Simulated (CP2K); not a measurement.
**Core excitations of dimethyl sulfoxide**

Where do the core excitations of dimethyl sulfoxide lie (C K edge), and which settings decide that?

Method: linear-response TDDFT with core-valence separation, all-electron GAPW, in CP2K 2026.2.

## 1. The starting structure

Bond lengths: C1–S2 1.809 Å, S2–C3 1.809 Å, S2–O4 1.500 Å, C1–H5 1.093 Å, C1–H6 1.092 Å, C1–H7 1.093 Å, C3–H8 1.093 Å, C3–H9 1.092 Å, C3–H10 1.093 Å. Angles: C1–S2–C3 95.8°, C1–S2–O4 107.5°, C3–S2–O4 107.5°, S2–C1–H5 108.6°, S2–C1–H6 109.5°, S2–C1–H7 110.0°, H5–C1–H6 109.3°, H5–C1–H7 109.4°, H6–C1–H7 110.1°, S2–C3–H8 110.0°, S2–C3–H9 108.6°, S2–C3–H10 109.5°, H8–C3–H9 109.4°, H8–C3–H10 110.1°.

## 2. Relaxing the start structure

The start structure is a rough guess, built from the bonding pattern.

Contents of run.inp:

```
&GLOBAL
  PROJECT mol
  RUN_TYPE GEO_OPT
  PRINT_LEVEL LOW
  PREFERRED_DIAG_LIBRARY SCALAPACK
&END GLOBAL
&MOTION
  &GEO_OPT
    OPTIMIZER BFGS
    MAX_ITER 60
    MAX_FORCE 6.0E-4
    MAX_DR 6.0E-3
    RMS_DR 3.0E-3
  &END GEO_OPT
&END MOTION
&FORCE_EVAL
  &DFT
    BASIS_SET_FILE_NAME BASIS_MOLOPT_UZH
    POTENTIAL_FILE_NAME POTENTIAL_UZH
    CHARGE 0
    &MGRID
      CUTOFF 320
      REL_CUTOFF 40
    &END MGRID
    &SCF
      EPS_SCF 1.0E-6
      MAX_SCF 60
    &END SCF
    &XC
      &XC_FUNCTIONAL PBE
      &END XC_FUNCTIONAL
    &END XC
  &END DFT
  &SUBSYS
    &CELL
      ABC 12 12 12
      PERIODIC XYZ
    &END CELL
    &TOPOLOGY
      &CENTER_COORDINATES
      &END CENTER_COORDINATES
    &END TOPOLOGY
    &COORD
      C    -1.269600    0.146100   -0.461800
      S    -0.077200   -1.025700    0.229400
      C     1.352800    0.075400    0.104500
      O    -0.396100   -1.187300    1.686200
      H    -2.259200   -0.316900   -0.450700
      H    -0.993000    0.382900   -1.491800
      H    -1.289300    1.057500    0.140600
      H     1.169300    0.991200    0.671400
      H     2.224400   -0.437800    0.517400
      H     1.538000    0.314600   -0.945300
    &END COORD
    &KIND C
      BASIS_SET TZV2P-MOLOPT-PBE-GTH-q4
      POTENTIAL GTH-PBE-q4
    &END KIND
    &KIND S
      BASIS_SET TZV2P-MOLOPT-PBE-GTH-q6
      POTENTIAL GTH-PBE-q6
    &END KIND
    &KIND O
      BASIS_SET TZV2P-MOLOPT-PBE-GTH-q6
      POTENTIAL GTH-PBE-q6
    &END KIND
    &KIND H
      BASIS_SET TZV2P-MOLOPT-PBE-GTH-q1
      POTENTIAL GTH-PBE-q1
    &END KIND
  &END SUBSYS
&END FORCE_EVAL
```

Command:

```
$ OMP_NUM_THREADS=4 cp2k.psmp -i run.inp -o run.out
```

Numbers of over 12 decimals in the logs are rounded to 6 here.

The program printed:

```text
 [... set-up and first SCF ...]
    15 DIIS/Diag.  0.24E-06    0.8     0.00000016       -41.1599928011 -2.15E-12
  *** SCF run converged in    15 steps ***
  Electronic density on regular grids:        -25.9999999997        0.0000000003
  Core density on regular grids:               25.9999999981       -0.0000000019
  Total charge density on r-space grids:       -0.0000000016
  Total charge density g-space grids:          -0.0000000016
  Overlap energy of the core charge distribution:               1.87396e-06
[...]
Total charge density on r-space grids:        0.0000000337
  Total charge density g-space grids:           0.0000000337
  Overlap energy of the core charge distribution:               1.65191e-06
  Self energy of the core charge distribution:               -100.815855
  Core Hamiltonian energy:                                     28.639479
  Hartree energy:                                              42.437541
  Exchange-correlation energy:                                -11.421882
  Total energy:                                               -41.160715
 ENERGY| Total FORCE_EVAL ( QS ) energy [hartree]            -41.160715
```

Elapsed: 1.7 min, on 4 threads of Arm Neoverse V1, shared host; peak memory 1 GiB.

The optimisation converged. Bond lengths (Å): C1–S2 1.824, S2–C3 1.825, S2–O4 1.499, C–H 1.096 to 1.098.

## 3. C K edge, PBEh(45%), aug-cc-pVDZ

One atom of each bonding pattern is excited: C1 (bonded to S and 3 H), counted 2 times.

Contents of run.inp:

```
&GLOBAL
  PROJECT mol
  RUN_TYPE ENERGY
  PRINT_LEVEL LOW
  PREFERRED_DIAG_LIBRARY SCALAPACK
&END GLOBAL
&FORCE_EVAL
  &DFT
    BASIS_SET_FILE_NAME EMSL_BASIS_SETS
    POTENTIAL_FILE_NAME POTENTIAL
    AUTO_BASIS RI_XAS MEDIUM
    CHARGE 0
    &MGRID
      CUTOFF 300
      REL_CUTOFF 50
      NGRIDS 5
    &END MGRID
    &QS
      METHOD GAPW
    &END QS
    &POISSON
      PERIODIC NONE
      PSOLVER WAVELET
    &END POISSON
    &SCF
      SCF_GUESS ATOMIC
      EPS_SCF 1.0E-07
      MAX_SCF 60
    &END SCF
    &XC
      &XC_FUNCTIONAL
        &HYB_GGA_XC_PBEH
          _BETA 0.45
        &END HYB_GGA_XC_PBEH
      &END XC_FUNCTIONAL
      &HF
        FRACTION 0.45
        &MEMORY
          MAX_MEMORY 6000
        &END MEMORY
      &END HF
    &END XC
    &XAS_TDP
      &DONOR_STATES
        DEFINE_EXCITED BY_INDEX
        ATOM_LIST 1
        STATE_TYPES 1s
        N_SEARCH 8
        LOCALIZE
      &END DONOR_STATES
      TAMM_DANCOFF T
      N_EXCITED 30
      GRID C 150 200
      &KERNEL
        RI_REGION 3
        &XC_FUNCTIONAL
          &HYB_GGA_XC_PBEH
            _BETA 0.45
          &END HYB_GGA_XC_PBEH
        &END XC_FUNCTIONAL
        &EXACT_EXCHANGE
          FRACTION 0.45
        &END EXACT_EXCHANGE
      &END KERNEL
    &END XAS_TDP
    &LOCALIZE
    &END LOCALIZE
  &END DFT
  &SUBSYS
    &CELL
      ABC 13 13 13
      PERIODIC NONE
    &END CELL
    &TOPOLOGY
      &CENTER_COORDINATES
      &END CENTER_COORDINATES
    &END TOPOLOGY
    &COORD
      C    -1.277647    0.160513   -0.476566
      S    -0.079320   -1.029202    0.213073
      C     1.367122    0.078470    0.109803
      O    -0.410465   -1.180076    1.667435
      H    -2.257253   -0.330344   -0.444311
      H    -1.012185    0.399397   -1.514946
      H    -1.286183    1.062478    0.149302
      H     1.166222    0.986085    0.694023
      H     2.212985   -0.468438    0.542771
      H     1.576724    0.321116   -0.940584
    &END COORD
    &KIND C
      BASIS_SET aug-cc-pVDZ
      POTENTIAL ALL
    &END KIND
    &KIND S
      BASIS_SET aug-cc-pVDZ
      POTENTIAL ALL
    &END KIND
    &KIND O
      BASIS_SET aug-cc-pVDZ
      POTENTIAL ALL
    &END KIND
    &KIND H
      BASIS_SET aug-cc-pVDZ
      POTENTIAL ALL
    &END KIND
  &END SUBSYS
&END FORCE_EVAL
```

The program printed:

```text
[banner, memory and clock lines left out]
 [... set-up lines ...]
 [... banner ...]
 TOTAL NUMBERS AND MAXIMUM NUMBERS
  Total number of            - Atomic kinds:                                   4
                             - Atoms:                                         10
                             - Shell sets:                                    62
                             - Shells:                                        68
                             - Primitive Cartesian functions:                117
                             - Cartesian basis functions:                    158
                             - Spherical basis functions:                    150
  Maximum angular momentum of the orbital basis functions:                     2
 SCF PARAMETERS         Density guess:                                    ATOMIC
                        max_scf:                                              60
                        max_scf_history:                                       0
                        max_diis:                                              4
                        eps_scf:                                        1.00E-07
                        eps_scf_history:                                0.00E+00
                        eps_diis:                                       1.00E-01
                        eps_eigval:                                     1.00E-05
                        level_shift [a.u.]:                             0.000000
                        Mixing method:                           DIRECT_P_MIXING
                        No outer SCF
 Extrapolation method: initial_guess
 Number of electrons:                                                         42
 Number of occupied orbitals:                                                 21
 Number of molecular orbitals:                                                21
 Number of orbital functions:                                                150
 Number of independent orbital functions:                                    150
 SCF WAVEFUNCTION OPTIMIZATION
  Step     Update method      Time    Convergence         Total energy    Change
     1 P_Mix/Diag. 0.40E+00    8.1     0.43237294      -553.8240748011 -5.54E+02
     2 P_Mix/Diag. 0.40E+00    1.8     0.24500095      -553.3308693320  4.93E-01
     3 P_Mix/Diag. 0.40E+00    1.8     0.15122971      -553.1197930663  2.11E-01
     4 P_Mix/Diag. 0.40E+00    1.8     0.08985783      -553.0262469026  9.35E-02
     5 DIIS/Diag.  0.62E-02    1.8     0.05303364      -552.9824480302  4.38E-02
     6 DIIS/Diag.  0.45E-02    1.8     0.00091289      -552.9349669492  4.75E-02
     7 DIIS/Diag.  0.40E-02    1.8     0.00283926      -552.9349909107 -2.40E-05
     8 DIIS/Diag.  0.73E-02    1.8     0.00377528      -552.9348919490  9.90E-05
     9 DIIS/Diag.  0.83E-02    1.8     0.00708822      -552.9348815053  1.04E-05
    10 DIIS/Diag.  0.11E-02    1.8     0.00084080      -552.9350535097 -1.72E-04
    11 DIIS/Diag.  0.55E-03    1.7     0.00029320      -552.9350553861 -1.88E-06
    12 DIIS/Diag.  0.57E-03    1.8     0.00016407      -552.9350553959 -9.72E-09
    13 DIIS/Diag.  0.86E-04    1.8     0.00002171      -552.9350554985 -1.03E-07
    14 DIIS/Diag.  0.68E-05    1.8     0.00000273      -552.9350555030 -4.56E-09
    15 DIIS/Diag.  0.26E-05    1.8     0.00000180      -552.9350555031 -5.99E-11
    16 DIIS/Diag.  0.67E-06    1.8     0.00000045      -552.9350555031 -5.46E-12
    17 DIIS/Diag.  0.27E-06    1.7     0.00000035      -552.9350555031 -1.14E-12
    18 DIIS/Diag.  0.14E-06    1.8     0.00000012      -552.9350555031 -2.27E-13
    19 DIIS/Diag.  0.16E-06    1.7     0.00000004      -552.9350555031 -2.27E-13
  *** SCF run converged in    19 steps ***
  Electronic density on regular grids:        -29.4713729451       12.5286270549
  Core density on regular grids:               42.0000000000       -0.0000000000
  Hard and soft densities (Lebedev):         -137.3633644391     -124.8347374975
  Total Rho_soft + Rho1_hard - Rho1_soft      -41.9999998868
  Total charge density (r-space):               0.0000001132
  Total Rho_soft + Rho0_soft (g-space):         0.0000002267
  Overlap energy of the core charge distribution:               4.63861e-06
  Self energy of the core charge distribution:               -311.541949
  Core Hamiltonian energy:                                   -246.460990
  Hartree energy:                                              93.872545
  Exchange-correlation energy:                                 -8.551488
  Hartree-Fock Exchange energy:                               -20.585028
  GAPW| Exc from hard and soft atomic rho1:                   -17.974316
  GAPW| local Eh = 1 center integrals:                        -41.693834
  Total energy:                                              -552.935056
  !===========================================================================!
  !                              XAS TDP                                      !
  !    Starting TDDFPT driven X-rays absorption spectroscopy calculations     !
  !===========================================================================!
  # Create and initialize the XAS_TDP environment
 LOCALIZE| The spread relative to a set of orbitals is computed
 LOCALIZE| Orbitals to be localized: Those with index between          1 and        8
 LOCALIZE| Spread defined by the Berry phase operator
 LOCALIZE| Optimal unitary transformation generated by Jacobi algorithm
  XAS_TDP| Reference calculation: Restricted Closed-Shell Kohn-Sham
  XAS_TDP| Tamm-Dancoff Approximation (TDA): On
  XAS_TDP| Transition Dipole Representation: VELOCITY
  XAS_TDP| EPS_PGF_XAS: 1.0E-05 (= EPS_PGF_ORB)
  XAS_TDP| EPS_FILTER: 1.0E-10
  XAS_TDP| Radial Grid(s) Info: Kind,  na,  nr
                                   C, 150, 200
  XAS_TDP| RI Region's Radius:  3.00 Ang
  XAS_TDP| XC Kernel Functional(s) used for the kernel:
 [... set-up lines ...]
  XAS_TDP| Exact Exchange Kernel: Yes
  EXACT_EXCHANGE| Scale: 0.450
  EXACT_EXCHANGE| Potential : Coulomb
  EXACT_EXCHANGE| EPS_SCREENING: 1.0E-08
  XAS_TDP| Overlap matrix occupation:  1.00
  # Localizing core orbitals for better identification
    Spread Functional     sum_in -w_i ln(|z_in|^2)    sum_in w_i(1-|z_in|^2)
                          sum_in w_i(1-|z_in|^2)/n
    Initial Spread (Berry) :                 1.5816492609        1.5762101827
                                             0.1970262728
    Localization by iterative Jacobi rotation
    Localization  for spin   1 converged in   4153 iterations
    Spread Functional     sum_in -w_i ln(|z_in|^2)    sum_in w_i(1-|z_in|^2)
                          sum_in w_i(1-|z_in|^2)/n
    Total Spread (Berry) :                   1.0564801093        1.0545096196
                                             0.1318137024
  # Diagonalize localized MOs wrt the KS matrix in the subspace of each excited
    atom for better donor state identification.
  # Assign the relevant subset of the    8  lowest energy MOs to excited atoms
                    Associated    Associated        Distance to   MO spread (Ang^2)
  Spin  MO index    atom index     atom kind    MO center (Ang)   -w_i ln(|z_ij|^2)
     1         4             1             C          7.930E-06           2.756E-02
  # Integrating the xc kernel on the atomic grids ...
      Excited atom, natoms in RI_REGION:
                 1                    9
  # Computing the RI 3-center Coulomb integrals ...
  # Computing the RI 3-center Exchange integrals for batch    1(/   1) of 1 atoms of kind: C
  # Start of calculations for donor state of type 1s for atom   1 of kind C
    The following localized MO(s) have been associated with the donor state(s)
    based on the overlap with the components of a minimal STO basis:
                                             Spin   MO index     overlap(sum)
                                                1          4          0.99248
    The next best overlap for spin 1 is 0.00000 for MO with index    1
    Mulliken population analysis retricted to the associated MO(s) yields:
                                                  Spin  MO index     charge
                                                     1         4      0.992
    Calculations done:
    First singlet XAS excitation energy (eV):                283.912571
  !===========================================================================!
  !     End of TDDFPT driven X-rays absorption spectroscopy calculations      !
  !===========================================================================!
 ENERGY| Total FORCE_EVAL ( QS ) energy [hartree]           -552.935056
```

Elapsed: 45 s, on 4 threads; peak memory 1.7 GiB.

150 basis functions. The leading line of an atom is its first one with 35 % of the strongest within 2.5 eV of its lowest line over the strength cut. The first lines with a strength over 0.0015, states within 0.01 eV together:

```tsv
atom	energy (eV)	states	strength, one atom
C1 (bonded to S and 3 H), 2 alike	283.91	1	0.0435
	285.16	1	0.0236
	285.26	1	0.0210
	285.55	1	0.0032
	286.11	1	0.0059
	286.79	1	0.0017
	286.82	1	0.0027
```

On this uncorrected scale the thresholds (GW2X ionisation energy less its shift, from the run below) lie at C1 286.8 eV; lines above them are discretised continuum.

Broadened with Gaussians of full width 0.5 eV, alike atoms added (oscillator strength per eV; rows of zeros left out):

```tsv
E (eV)	sum
283.25	0.001
283.50	0.025
283.75	0.122
284.00	0.150
284.25	0.050
284.50	0.009
284.75	0.021
285.00	0.105
285.25	0.163
285.50	0.080
285.75	0.024
286.00	0.023
286.25	0.019
286.50	0.010
286.75	0.020
287.00	0.033
287.25	0.037
287.50	0.045
287.75	0.078
288.00	0.077
288.25	0.039
288.50	0.018
288.75	0.011
289.00	0.009
289.25	0.010
289.50	0.012
289.75	0.010
290.00	0.006
290.25	0.006
290.50	0.005
290.75	0.004
291.00	0.009
291.25	0.009
291.50	0.011
291.75	0.013
292.00	0.010
292.25	0.010
292.50	0.008
```

## 4. GW2X correction, C K edge

Changed: GW2X switched on. The orbitals of the earlier run with this functional and basis are copied in, so most of the SCF is skipped.

run.inp: that of step 3 with these lines changed.

```diff
@@ -25,3 +25,3 @@
     &SCF
-      SCF_GUESS ATOMIC
+      SCF_GUESS RESTART
       EPS_SCF 1.0E-07
@@ -64,2 +64,4 @@
       &END KERNEL
+      &GW2X
+      &END GW2X
     &END XAS_TDP
```

The program printed:

```text
 [... SCF ...]
 Total energy:                                              -552.935056
 [...]
  # Start of calculations for donor state of type 1s for atom   1 of kind C
    The following localized MO(s) have been associated with the donor state(s)
    based on the overlap with the components of a minimal STO basis:
                                             Spin   MO index     overlap(sum)
                                                1          4          0.99248
    The next best overlap for spin 1 is 0.00000 for MO with index    1
    Mulliken population analysis retricted to the associated MO(s) yields:
                                                  Spin  MO index     charge
                                                     1         4      0.992
    - GW2X correction for donor MO with spin  1 and MO index    4:
                             iteration                convergence (eV)
                                     1                       11.491440
                                     2                        1.665758
                                     3                        0.015803
                                     4                        0.000001
      Final GW2X shift for this donor MO (eV):   5.922608
    Calculations done:
    First singlet XAS excitation energy (eV):                289.835179
    Ionization potentials for XPS (GW2X):                    292.712337
  !===========================================================================!
  !     End of TDDFPT driven X-rays absorption spectroscopy calculations      !
  !===========================================================================!
 ENERGY| Total FORCE_EVAL ( QS ) energy [hartree]           -551.568731
```

The job ended after 14 s (4 threads; peak memory 1.7 GiB; 33 s of CPU time).

The closing ENERGY line (-551.569 Ha) differs from the SCF total energy (-552.935 Ha); it is printed after the GW2X step and isn't used here.

Against PBEh(45%) in aug-cc-pVDZ, the leading line moves by +5.92 eV, to 289.83 eV.

```tsv
atom	GW2X shift (eV)	core ionisation energy (eV)	leading line (eV)	term value (eV)
C1	5.92	292.71	289.83	2.88
```

## 5. Another functional, C K edge

Changed: functional from PBEh(45%) to PBEh(60%).

run.inp: that of step 3 with these lines changed.

```diff
@@ -32,3 +32,3 @@
         &HYB_GGA_XC_PBEH
-          _BETA 0.45
+          _BETA 0.60
         &END HYB_GGA_XC_PBEH
@@ -36,3 +36,3 @@
       &HF
-        FRACTION 0.45
+        FRACTION 0.6
         &MEMORY
@@ -57,3 +57,3 @@
           &HYB_GGA_XC_PBEH
-            _BETA 0.45
+            _BETA 0.60
           &END HYB_GGA_XC_PBEH
@@ -61,3 +61,3 @@
         &EXACT_EXCHANGE
-          FRACTION 0.45
+          FRACTION 0.6
         &END EXACT_EXCHANGE
```

The program printed:

```text
 [... SCF ...]
 Total energy:                                              -552.966613
 [...]
  # Start of calculations for donor state of type 1s for atom   1 of kind C
    The following localized MO(s) have been associated with the donor state(s)
    based on the overlap with the components of a minimal STO basis:
                                             Spin   MO index     overlap(sum)
                                                1          4          0.99341
    The next best overlap for spin 1 is 0.00000 for MO with index    1
    Mulliken population analysis retricted to the associated MO(s) yields:
                                                  Spin  MO index     charge
                                                     1         4      0.993
    Calculations done:
    First singlet XAS excitation energy (eV):                288.066726
  !===========================================================================!
  !     End of TDDFPT driven X-rays absorption spectroscopy calculations      !
  !===========================================================================!
 ENERGY| Total FORCE_EVAL ( QS ) energy [hartree]           -552.966613
```

Elapsed: 40 s, on 4 threads; peak memory 1.7 GiB.

Against PBEh(45%) in aug-cc-pVDZ, the leading line moves by +4.16 eV, to 288.07 eV; the strength of C1's goes from 0.0435 to 0.0554. The next line of C1 over the strength cut lies 1.14 eV higher, against 1.25.

(Part 1 of 2 ends here.)

[Banner, clock and machine lines of the logs are left out without a mark of their own.]

[Logs are printed without paths, hosts, clocks, repeated set-up lines and the standing remarks that a program may print on its own settings, such as how far it seeks lower states.]

[Hosts, paths, dates, database ids (printed as entryN), source tags and the programs' standing remarks are cut or masked in the printed files.]
